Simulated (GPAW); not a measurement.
Computed results, one entry a study.

### STM contrast on puckered SnSe monolayer

The cell holds 4 atoms: 2 Sn and 2 Se. Cell: a = 4.410 Å, b = 4.281 Å, c = 20.745 Å, α = 90.0°, β = 90.0°, γ = 90.0°. Vacuum lies along c.

```xyz
4
Lattice="4.4101 0.0000 0.0000 0.0000 4.2814 0.0000 0.0000 0.0000 20.7448" Properties=species:S:1:pos:R:3
Sn    0.1224    0.0000    9.0000
Se    2.0828    2.1407    9.0347
Se    4.2879    0.0000   11.7100
Sn    2.3275    2.1407   11.7448
```

* method: GPAW, PAW setups; slab in vacuum (and 1 further level or step)
* program: GPAW 26.7.0
* settings of one run: mode pw, cutoff 400 eV, PBE, k mesh (6, 7), fermi-dirac smearing, smearing width 0.05 eV, nbands 200, dipole on, probe 6.8 Å, height 3 Å, vac 9 Å, STM (-1, 1) V
* cost: 3 runs, 48 min in all on 1 thread of Arm Neoverse V1, shared host (the runs of this entry)
* notes: The levels nearest the Fermi level on the mesh lie 1.13 eV apart, so the slab is gapped there: the smearing puts the Fermi level inside the gap, and from either face the ionisation energy is the work function plus 0.57 eV. Both are Kohn-Sham levels on the mesh, and semilocal gaps are too small, so the affinity tends to come out too large and the ionisation energy too small. The images are of Tersoff-Hamann type: an s-wave tip, no tip-sample forces, heights closer than in a microscope. The layer’s cell and atoms come from the relaxation; spin-orbit coupling and temperature are left out.
* work function, both faces (Fermi level placed in the gap by the smearing): 3.98 eV
* ionisation energy from the upper face (highest filled level on the mesh): 4.55 eV
* electron affinity from the upper face (lowest empty Kohn-Sham level on the mesh): 3.43 eV
* dipole along the normal: 1.7e-4 e Å, near the numerical noise
* corrugation at -1 V: 1.68 Å as printed, 1.4 Å or less without short-wave noise
* corrugation at 1 V: 1.68 Å as printed, 1.2 Å or less without short-wave noise

At -1 V and 1 V GPAW's map carries short-wave noise, which can't be real at this height: without waves under 1.5 Å it spans 1.4 Å against 1.7 Å printed and 1.2 Å against 1.7 Å printed. The reading below uses the filtered value, which may still be too high. The corrugation at constant current is largest at -1 V, where the tip height varies by 1.4 Å over the cell. Negative sample bias images filled states, positive bias empty ones.

[Logs are printed without paths, hosts, clocks, repeated set-up lines and the standing remarks that a program may print on its own settings, such as how far it seeks lower states.]

[Hosts, paths, dates, database ids (printed as entryN), source tags and the programs' standing remarks are cut or masked in the printed files.]
